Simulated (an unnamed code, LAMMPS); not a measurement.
# An extra electron or hole in glassy 50SiO2-43CaO-7P2O5 (mol %) (85 atoms), part 3 of 4

Aim: add and remove one electron in glassy 50SiO2-43CaO-7P2O5 (mol %) (85 atoms), with atoms held and relaxed, and read trapping energy and localisation.

unnamed code; Kohn-Sham DFT, LDA, PAW (set soft_2), plane waves.

The cell: 15 Si, 13 Ca, 4 P and 53 O. The quench rate of 30 K/ps is orders of magnitude faster than experiment. The starting topology of bonds comes from the classical model. Sampling is at Γ alone, for a cell whose shortest periodic width is 11 Å.

So far. Step 6 (An extra electron, atoms relaxed): The relaxation converged after 8 steps, 0.137 eV below its start, with a largest force component of 0.036 eV/Å. Step 6 (An extra electron, atoms relaxed): An extra electron, atoms relaxed: the energy stands 7.88 eV above that of the reference, with a moment of 1.00 μB.

### 7. An extra electron, levels at the relaxed geometry

A single point at the new geometry gives levels and spin density.

Input file input.yaml:

```yaml
crystal:
  lattice:
    - [10.50408, 0.0, 0.0]
    - [0.0, 10.50408, 0.0]
    - [0.0, 0.0, 10.50408]
  atoms:
    - { symbol: Si, position: [0.79267, 0.34089, 0.1443] }
    - { symbol: Si, position: [0.80084, 0.31844, 0.84143] }
    - { symbol: Si, position: [0.1836, 0.00018, 0.05973] }
    - { symbol: Si, position: [0.84393, 0.96839, 0.3448] }
    - { symbol: Si, position: [0.84712, 0.60583, 0.08196] }
    - { symbol: Si, position: [0.26066, 0.23574, 0.35486] }
    [... 73 atom lines left out ...]
    - { symbol: O, position: [0.23827, 0.28526, 0.49693] }
    - { symbol: O, position: [0.31111, 0.08683, 0.0729] }
    - { symbol: O, position: [0.39212, 0.47945, 0.07867] }
    - { symbol: O, position: [0.22522, 0.36712, 0.93551] }
    - { symbol: O, position: [0.93804, 0.53657, 0.98501] }
    - { symbol: O, position: [0.15928, 0.40587, 0.6726] }
total_charge: -1
kpoints:
  mp_grid: { grid: [1, 1, 1] }
hamiltonian:
  xc: lda
scf:
  occupations: { method: fermi_dirac, width: 0.01 }
  lower_state_search: "off"
output:
  forces: true
  stress: true
  populations: true
  dos:
    method: { smearing: { sigma: 0.08 } }
    de: 0.1
    projected: { site_lists: { Ca: [Ca], O: [O], P: [P], Si: [Si] } }
  eigenvalues: true
  write_density: true
  write_potential: true
  volumetric_format: npy
magnetization:
  spin_polarized: true
  initial_magnetization: 1
```

Started as:

```bash
$ dft run input.yaml --threads 4 --pin off --max-ram 8192MiB --backend cpu --events-out ev --progress --plain --runs-dir out
```

Numbers of over 12 decimals in the logs are rounded to 6 here.

Output:

```text
[...]
Crystal: 85 atoms, lattice volume = 1158.975 Å³
Basis set: ecut = 420 eV, 22743 PW (Γ)
Bands: 350, of which v1, the nominal top of the filled ones, is band 265 counted from 1 (264 counted from 0)
Symmetry: 1 space group operations
[...]
k-points: 1
[...]
Starting moments: Σ|m| = 1 μB on 85 of 85 sites
[...]
SCF iter   1: F=—  HF=-64667.760126 eV  |F-HF|=—  |Δ(HF+E_count)|=         —  Δρ=4.14e-2 (↑4.14e-2 ↓4.13e-2)  dr2=1.63e2  dr2_m=5.45e-2  M=1.000 μB ∫|m|=1.045 μB  β_m=1.00  ethr=3.10e-3  ⟨swp⟩=11.0  Hψ=4233  notcnv=0  defer=86
[...]
SCF iter  17: F=-64609.485807 eV  HF=-64609.485807 eV  |F-HF|=1.02e-8  |Δ(HF+E_count)|=   3.86e-8  Δρ=7.06e-7 (↑7.06e-7 ↓6.82e-7)  dr2=2.89e-8  dr2_m=1.68e-10  M=1.000 μB ∫|m|=1.032 μB  ethr=1.42e-11  ⟨swp⟩=8.0  Hψ=4202  notcnv=0
SCF 1 converged in 17 iterations: F = -64609.485807 eV  dr2 = 2.89e-8
[...]
SCF converged after 17 iterations
Magnetization: 1.0000 μB (265.0000 up, 264.0000 down)
Absolute magnetization: 1.0341 μB (∫|ρ↑−ρ↓|, with the PAW one-centre terms)
[...]
Per-site moments (μB) at R_I (Å): [(0.000506045, 0.645159), (0.00117043, 0.661025), (0.000434915, 0.655128), (0.00107764, 0.661595), (0.00053652, 0.649401), [...]
Free energy (F): -64609.485807 eV
[...]
Internal energy: -64609.485807 eV  (E = F + TS)
E sigma→0 (E₀):  -64609.485807 eV
Entropy (-TS):   -0.000000 eV (-0.000 meV/atom)
Fermi energy:    7.852577 eV
[...]
--- Forces (eV/Å), atoms counted from 1 ---
  atom   1  Si    -0.00171636     0.00689958     0.01262458
  atom   2  Si    -0.00459200     0.01789676     0.02074319
  atom   3  Si     0.00963494     0.02589406     0.00327220
  atom   4  Si    -0.01624092     0.02029350    -0.00447583
  atom   5  Si    -0.01829699     0.01932042     0.00335544
  atom   6  Si    -0.01720295     0.00612792    -0.00160926
  atom   7  Si    -0.02131552     0.01138466    -0.03319639
  atom   8  Si     0.02321339    -0.00601941    -0.01730941
  atom   9  Si     0.02623365    -0.00147843     0.01093155
  atom  10  Si    -0.01142457     0.01494109    -0.00346725
  atom  11  Si     0.01413794     0.00742333     0.02142927
  atom  12  Si     0.00337020    -0.01379483     0.02464272
  atom  13  Si    -0.00585347    -0.01051247     0.01296293
  atom  14  Si     0.01036539     0.00589388     0.00136370
[...]
atom  84  O      0.00879917    -0.00041216     0.01019554
  atom  85  O      0.01231205     0.00112096    -0.00416216
  max |Σ_I F_I| component: 2.45e-4 eV/Å
--- Stress (GPa, compression-positive) ---
       -5.189550       1.095166      -0.731166
        1.095166      -1.918170       0.358093
       -0.731166       0.358093      -1.501200
  P = ⅓ Tr σ = -2.8696 GPa (-28.696 kbar)
--- Band table (eV) ---
[...]
--- Löwdin populations: 85 sites ---
  site symbol       q [e]    m [muB]
     0     Si      2.3787     0.0027
     1     Si      2.4457     0.0064
     2     Si      2.3559     0.0034
[...]
84      O      6.9394     0.0008
  spilling = 0.015814 (of n_electrons = 529.000000)
```

Run time: 92 s. Hardware: 4 threads of Arm Neoverse N1, shared host; peak memory 2.2 GiB; 6 min of CPU time.

An extra electron, levels at the relaxed geometry: the energy stands 7.88 eV above that of the reference, with a moment of 1.00 μB.

The levels nearest the highest filled one (over half full), pooled over k-points and spins:

| level less the highest filled one (eV) | occupation |
| --- | --- |
| -3.66 | 1 |
| -3.57 | 1 |
| -3.56 | 1 |
| 0 | 1 |
| 0.336 | 0 |
| 1.05 | 0 |
| 1.16 | 0 |
| 1.34 | 0 |

Spin density in the bc plane at fractional x = 0.593, with atoms of Si and Ca and P and O within 0.2 Å of it.

Ten even steps from '_' (-0.23 × 1e-2 e/Å³) to '@' (2.13 × 1e-2 e/Å³), each cell a mean:
```
::................................................::------::
--::::................................::::........::--====--
--::::................................::::....==::::++**++==
==--::..................__....................--..--**####++
++==--::................____..............__....::++%%%%%%**
**++--::..............________..____::==::....::==##@@@@@@%%
%%**++::..--........__....__......__..--::....--++##@@@@@@%%
%%##++::..--::__..__..............________....--++##@@@@@@%%
****==::......______......__........______....::--**%%%%%%##
====--::....__________..____......................::==++++++
--::::......__..__________....................::==--..::----
::........__......________....................::----......::
..................__......______............::----..........
..........__....__........______......__....................
........__________..........____....__..::::................
............____....................____..::..____..........
__..........__........................____________________..
__............................................______________
..__..........................................__......____..
____................................................__....__
....____..................................................__
::--..__..................................................__
..--..__............................................::::....
..................................................::::::::..
```
Columns run along b (10.5 Å), rows up along c (10.5 Å). Atoms in or near the plane, at fractional coordinates: Si at (0.49, 0.77), Ca at (0.82, 0.53), Ca at (0.11, 0.31), P at (0.38, 0.51), O at (0.68, 0.36), O at (0.63, 0.72), O at (0.24, 0.48).

### 8. Neutral at the geometry of the electron

The neutral cell at the new geometry gives the energy of that geometry without the charge.

Input file input.yaml:

```yaml
crystal:
  lattice:
    - [10.50408, 0.0, 0.0]
    - [0.0, 10.50408, 0.0]
    - [0.0, 0.0, 10.50408]
  atoms:
    [... the 85 atom lines of step 7 ...]
kpoints:
  mp_grid: { grid: [1, 1, 1] }
hamiltonian:
  xc: lda
scf:
  occupations: { method: fixed }
output:
  forces: true
  stress: true
  populations: true
  dos:
    method: { smearing: { sigma: 0.08 } }
    de: 0.1
    projected: { site_lists: { Ca: [Ca], O: [O], P: [P], Si: [Si] } }
  eigenvalues: true
```

Output:

```text
[...]
Crystal: 85 atoms, lattice volume = 1158.975 Å³
Basis set: ecut = 420 eV, 22743 PW (Γ)
Bands: 349, of which v1, the nominal top of the filled ones, is band 264 counted from 1 (263 counted from 0)
Symmetry: 1 space group operations
[...]
k-points: 1
[...]
SCF iter   1: F=—  HF=-64617.604012 eV  |F-HF|=—  |Δ(HF+E_count)|=         —  Δρ=1.36e-2  dr2=1.94e0  ethr=1.77e-3  ⟨swp⟩=6.0  Hψ=1353  notcnv=0  defer=83
[...]
SCF iter  10: F=-64617.047026 eV  HF=-64617.047026 eV  |F-HF|=1.98e-8  |Δ(HF+E_count)|=   7.20e-8  Δρ=1.98e-6  dr2=6.18e-8  ethr=1.89e-11  ⟨swp⟩=25.0  Hψ=3565  notcnv=0
SCF 1 converged in 10 iterations: F = -64617.047026 eV  dr2 = 6.18e-8
[...]
SCF converged after 10 iterations
Free energy (F): -64617.047026 eV
[...]
Internal energy: -64617.047026 eV  (E = F + TS)
E sigma→0 (E₀):  -64617.047026 eV
Fermi energy:    4.096018 eV
[...]
--- Forces (eV/Å), atoms counted from 1 ---
  atom   1  Si     0.08709139     0.12529970     0.14726436
  atom   2  Si     0.21951765     0.43824913     0.28316674
  atom   3  Si     0.02758169    -0.08443450     0.14570810
  atom   4  Si     0.24538201     0.01116530    -0.11236552
  atom   5  Si     0.26800285    -0.25782179     0.20597767
  atom   6  Si    -0.03960797     0.13827848    -0.02755982
  atom   7  Si    -0.17535998     0.02149546    -0.32702332
  atom   8  Si     0.09970306    -0.11156658    -0.04753871
  atom   9  Si    -0.11457079    -0.11916005    -0.09222218
  atom  10  Si    -0.15437955     0.16408790     0.09573276
  atom  11  Si    -0.32426017     0.34391989     0.31811144
  atom  12  Si    -0.23672568    -0.29653591     0.04530847
  atom  13  Si     0.10427572    -0.07715393     0.00539967
  atom  14  Si    -0.03271301    -0.01126237     0.01743091
[...]
atom  84  O     -0.11128256     0.06776058    -0.02584792
  atom  85  O      0.00537679    -0.03958661     0.02339949
  max |Σ_I F_I| component: 1.49e-4 eV/Å
--- Stress (GPa, compression-positive) ---
       -5.244823       1.237479      -0.682900
        1.237479      -1.887605       0.384788
       -0.682900       0.384788      -1.203679
  P = ⅓ Tr σ = -2.7787 GPa (-27.787 kbar)
--- Band table (eV) ---
[...]
--- Löwdin populations: 85 sites ---
  site symbol       q [e]
     0     Si      2.3709
     1     Si      2.4350
     2     Si      2.3486
[...]
84      O      6.9356
  spilling = 0.015554 (of n_electrons = 528.000000)
```

Elapsed: 32 s, on 4 threads; peak memory 1.3 GiB.

Neutral at the geometry of the electron: the energy stands 0.314 eV above that of the reference.

### 9. An extra hole, atoms held

The electron count changes by one with the atoms held: a vertical process, on a uniform background, with spin and a narrow Fermi–Dirac smearing. Its energy against the neutral cell hangs on the program's zero of potential.

Edit input.yaml of step 8 so:

```diff
@@ -6,3 +6,4 @@
   atoms:
-    [... the 85 atom lines of step 7 ...]
+    [... the 85 atom lines of step 4 ...]
+total_charge: 1
 kpoints:
@@ -12,3 +13,4 @@
 scf:
-  occupations: { method: fixed }
+  occupations: { method: fermi_dirac, width: 0.01 }
+  lower_state_search: "off"
 output:
@@ -22 +24,7 @@
   eigenvalues: true
+  write_density: true
+  write_potential: true
+  volumetric_format: npy
+magnetization:
+  spin_polarized: true
+  initial_magnetization: 1
```

Output:

```text
[...]
Crystal: 85 atoms, lattice volume = 1158.975 Å³
Basis set: ecut = 420 eV, 22743 PW (Γ)
Bands: 349, of which v1, the nominal top of the filled ones, is band 264 counted from 1 (263 counted from 0)
Symmetry: 1 space group operations
[...]
k-points: 1
[...]
Starting moments: Σ|m| = 1 μB on 85 of 85 sites
[...]
SCF iter   1: F=—  HF=-64685.566253 eV  |F-HF|=—  |Δ(HF+E_count)|=         —  Δρ=4.47e-2 (↑4.35e-2 ↓4.47e-2)  dr2=1.79e2  dr2_m=4.05e-1  M=1.000 μB ∫|m|=1.059 μB  β_m=1.00  ethr=3.10e-3  ⟨swp⟩=10.0  Hψ=4090  notcnv=0  defer=90
[...]
SCF iter   2: F=—  HF=-64651.796134 eV  |F-HF|=—  |Δ(HF+E_count)|=         —  Δρ=2.81e-2 (↑2.79e-2 ↓2.81e-2)  dr2=8.45e1  dr2_m=5.10e-2  M=1.000 μB ∫|m|=1.079 μB  β_m=0.30  ethr=3.10e-3  ⟨swp⟩=3.0  Hψ=1593  notcnv=0  defer=161
[...]
SCF iter  15: F=—  HF=-64621.256797 eV  |F-HF|=—  |Δ(HF+E_count)|=   1.70e-4  Δρ=5.56e-3 (↑6.35e-4 ↓5.56e-3)  dr2=6.73e-1  dr2_m=8.14e-2  M=1.000 μB ∫|m|=1.099 μB  β_m=0.30  ethr=7.83e-5  ⟨swp⟩=1.5  Hψ=805  notcnv=0  defer=162
[...]
spin-set hold released at iteration 15 (site moments' squared step at or under half its running peak, from the soft ceiling on): the magnetisation degrees of freedom join the quasi-Newton model from the next iteration; the mixer history was flushed
SCF iter  16: F=—  HF=-64621.341602 eV  |F-HF|=—  |Δ(HF+E_count)|=   8.48e-2  Δρ=8.32e-3 (↑1.20e-3 ↓8.32e-3)  dr2=1.42e0  dr2_m=1.57e-1  M=0.999 μB ∫|m|=1.125 μB  β_m=0.16  ethr=7.83e-5  ⟨swp⟩=4.0  Hψ=990  notcnv=0  defer=162
SCF iter  17: F=—  HF=-64621.284498 eV  |F-HF|=—  |Δ(HF+E_count)|=   5.71e-2  Δρ=5.86e-3 (↑6.96e-4 ↓5.86e-3)  dr2=7.21e-1  dr2_m=8.45e-2  M=0.989 μB ∫|m|=1.102 μB  β_m=0.14  ethr=7.83e-5  ⟨swp⟩=2.0  Hψ=574  notcnv=0  defer=162
[...]
SCF iter  36: F=-64621.247680 eV  HF=-64621.247680 eV  |F-HF|=8.38e-9  |Δ(HF+E_count)|=  4.37e-10  Δρ=6.99e-7 (↑1.09e-7 ↓6.99e-7)  dr2=9.70e-9  dr2_m=1.23e-9  M=1.000 μB ∫|m|=1.096 μB  β_m=0.38  ethr=4.35e-12  ⟨swp⟩=6.0  Hψ=3275  notcnv=0
SCF iter  37: F=-64621.247680 eV  HF=-64621.247680 eV  |F-HF|=3.20e-9  |Δ(HF+E_count)|=  1.16e-10  Δρ=4.47e-7 (↑8.05e-8 ↓4.47e-7)  dr2=3.77e-9  dr2_m=5.08e-10  M=1.000 μB ∫|m|=1.096 μB  ethr=1.84e-12  ⟨swp⟩=6.5  Hψ=3189  notcnv=0
SCF 1 converged in 37 iterations: F = -64621.247680 eV  dr2 = 3.77e-9
[...]
SCF converged after 37 iterations
Magnetization: 0.9999 μB (263.9999 up, 263.0001 down)
Absolute magnetization: 1.0966 μB (∫|ρ↑−ρ↓|, with the PAW one-centre terms)
[...]
Per-site moments (μB) at R_I (Å): [(-1.5482767879110783e-5, 0.645606), (-0.000450232, 0.659423), (-3.868835354063395e-5, 0.655620), (-4.263674094651559e-5, 0.661431), (-4.7047193174784815e-5, [...]
Free energy (F): -64621.247680 eV
[...]
Internal energy: -64621.233621 eV  (E = F + TS)
E sigma→0 (E₀):  -64621.240650 eV
Entropy (-TS):   -0.014059 eV (-0.165 meV/atom)
Fermi energy:    3.752197 eV
[...]
Σ components = -64621.247680   (vs F -64621.247680, Δ=0.00e0)
--- Forces (eV/Å), atoms counted from 1 ---
  atom   1  Si    -0.05638979    -0.13398620     0.22462004
  atom   2  Si    -0.46519083    -0.14723816     0.36128455
  atom   3  Si    -0.13052875     0.09608465     0.28466530
  atom   4  Si    -0.00360079     0.14213729    -0.18502614
[...]
atom  85  O     -0.02295766     0.00952015     0.13560422
  max |Σ_I F_I| component: 9.90e-5 eV/Å
--- Stress (GPa, compression-positive) ---
       -4.523194       1.514214      -0.842004
        1.514214      -1.362775       0.129836
       -0.842004       0.129836      -0.565532
  P = ⅓ Tr σ = -2.1505 GPa (-21.505 kbar)
--- Band table (eV) ---
[...]
--- Löwdin populations: 85 sites ---
  site symbol       q [e]    m [muB]
     0     Si      2.3676    -0.0002
     1     Si      2.4266    -0.0044
     2     Si      2.3437    -0.0003
[...]
84      O      6.9346     0.0030
  spilling = 0.015330 (of n_electrons = 527.000000)
```

It took 2.4 min on 4 threads; peak memory 2.2 GiB; 9.3 min of CPU time.

An extra hole, atoms held: the energy stands 3.89 eV below that of the reference, with a moment of 1.00 μB.

The levels nearest the highest filled one (over half full), pooled over k-points and spins:

| level less the highest filled one (eV) | occupation |
| --- | --- |
| -0.0863 | 1 |
| -0.0806 | 1 |
| -0.0163 | 0.94 |
| 0 | 0.753 |
| 0.0193 | 0.307 |
| 4.29 | 0 |
| 4.29 | 0 |
| 5.33 | 0 |

Spin density in the bc plane at fractional x = 0.593, with atoms of Si and Ca and P and O within 0.2 Å of it.

Values in units of 1e-2 e/Å³, 13 rows by 16 columns, each cell a mean:
```
0.0 0.0 0.0 0.0 0.0 0.0 0.0 0.0 0.0 0.0 0.0 0.0 0.0 0.0 0.0 0.0
0.0 0.0 0.0 0.0 0.0 0.0 0.0 0.0 0.0 0.0 0.0 0.0 0.0 0.0 0.0 0.0
0.0 0.0 0.0 0.0 0.0 0.0 0.0 0.0 0.0 0.1 0.2 0.0 0.0 0.0 0.0 0.0
0.0 0.0 0.0 0.0 0.0 0.0 0.0 0.0 0.0 0.8 2.6 0.1 0.0 0.0 0.0 0.0
0.0 0.0 0.0 0.0 0.0 0.1 0.2 0.0 0.0 0.1 0.2 0.0 0.0 0.0 0.0 0.0
0.0 0.0 0.0 0.0 0.0 0.0 0.0 0.0 0.0 0.0 0.0 0.0 0.0 0.0 0.0 0.0
0.0 0.0 0.0 0.1 0.1 0.0 0.0 0.0 0.0 0.0 0.0 0.0 0.0 0.0 0.0 0.0
0.0 0.0 0.0 0.1 0.1 0.0 0.0 0.0 0.0 0.0 0.1 0.0 0.0 0.0 0.0 0.0
0.0 0.0 0.0 0.0 0.0 0.0 0.0 0.0 0.0 0.0 0.1 0.3 0.0 0.0 0.0 0.0
0.0 0.0 0.0 0.0 0.0 0.0 0.0 0.0 0.0 0.0 0.0 0.0 0.0 0.0 0.0 0.0
0.0 0.1 0.0 0.0 0.0 0.0 0.0 0.0 0.0 0.0 0.0 0.0 0.0 0.0 0.0 0.0
0.4 0.4 0.0 0.0 0.0 0.0 0.0 0.0 0.0 0.0 0.0 0.0 0.0 0.0 0.0 0.1
0.4 0.1 0.0 0.0 0.0 0.0 0.0 0.0 0.0 0.0 0.0 0.0 0.0 0.0 0.0 0.1
```
Columns run along b (10.5 Å), rows up along c (10.5 Å). Atoms in or near the plane, at fractional coordinates: Si at (0.49, 0.77), Ca at (0.11, 0.31), P at (0.38, 0.51), O at (0.68, 0.36), O at (0.63, 0.73), O at (0.24, 0.48).

### 10. An extra hole, atoms relaxed

The atoms now respond to the charge; the energy gained comes from screening by the atoms, from trapping if the charge localises, and from any strain left in the reference.

Input and log are left out; they have the form of those shown for this kind of step.

The job ended after 12 min (4 threads of Arm Neoverse N1, shared host; peak memory 2.2 GiB; 46 min of CPU time).

The relaxation converged after 15 steps, 0.201 eV below its start, with a largest force component of 0.023 eV/Å.

An extra hole, atoms relaxed: the energy stands 4.09 eV below that of the reference, with a moment of 1.00 μB.

(Part 3 of 4 ends here.)

[Logs are printed without paths, hosts, clocks, repeated set-up lines and the standing remarks that a program may print on its own settings, such as how far it seeks lower states.]

[Hosts, paths, dates, database ids (printed as entryN), source tags and the programs' standing remarks are cut or masked in the printed files.]
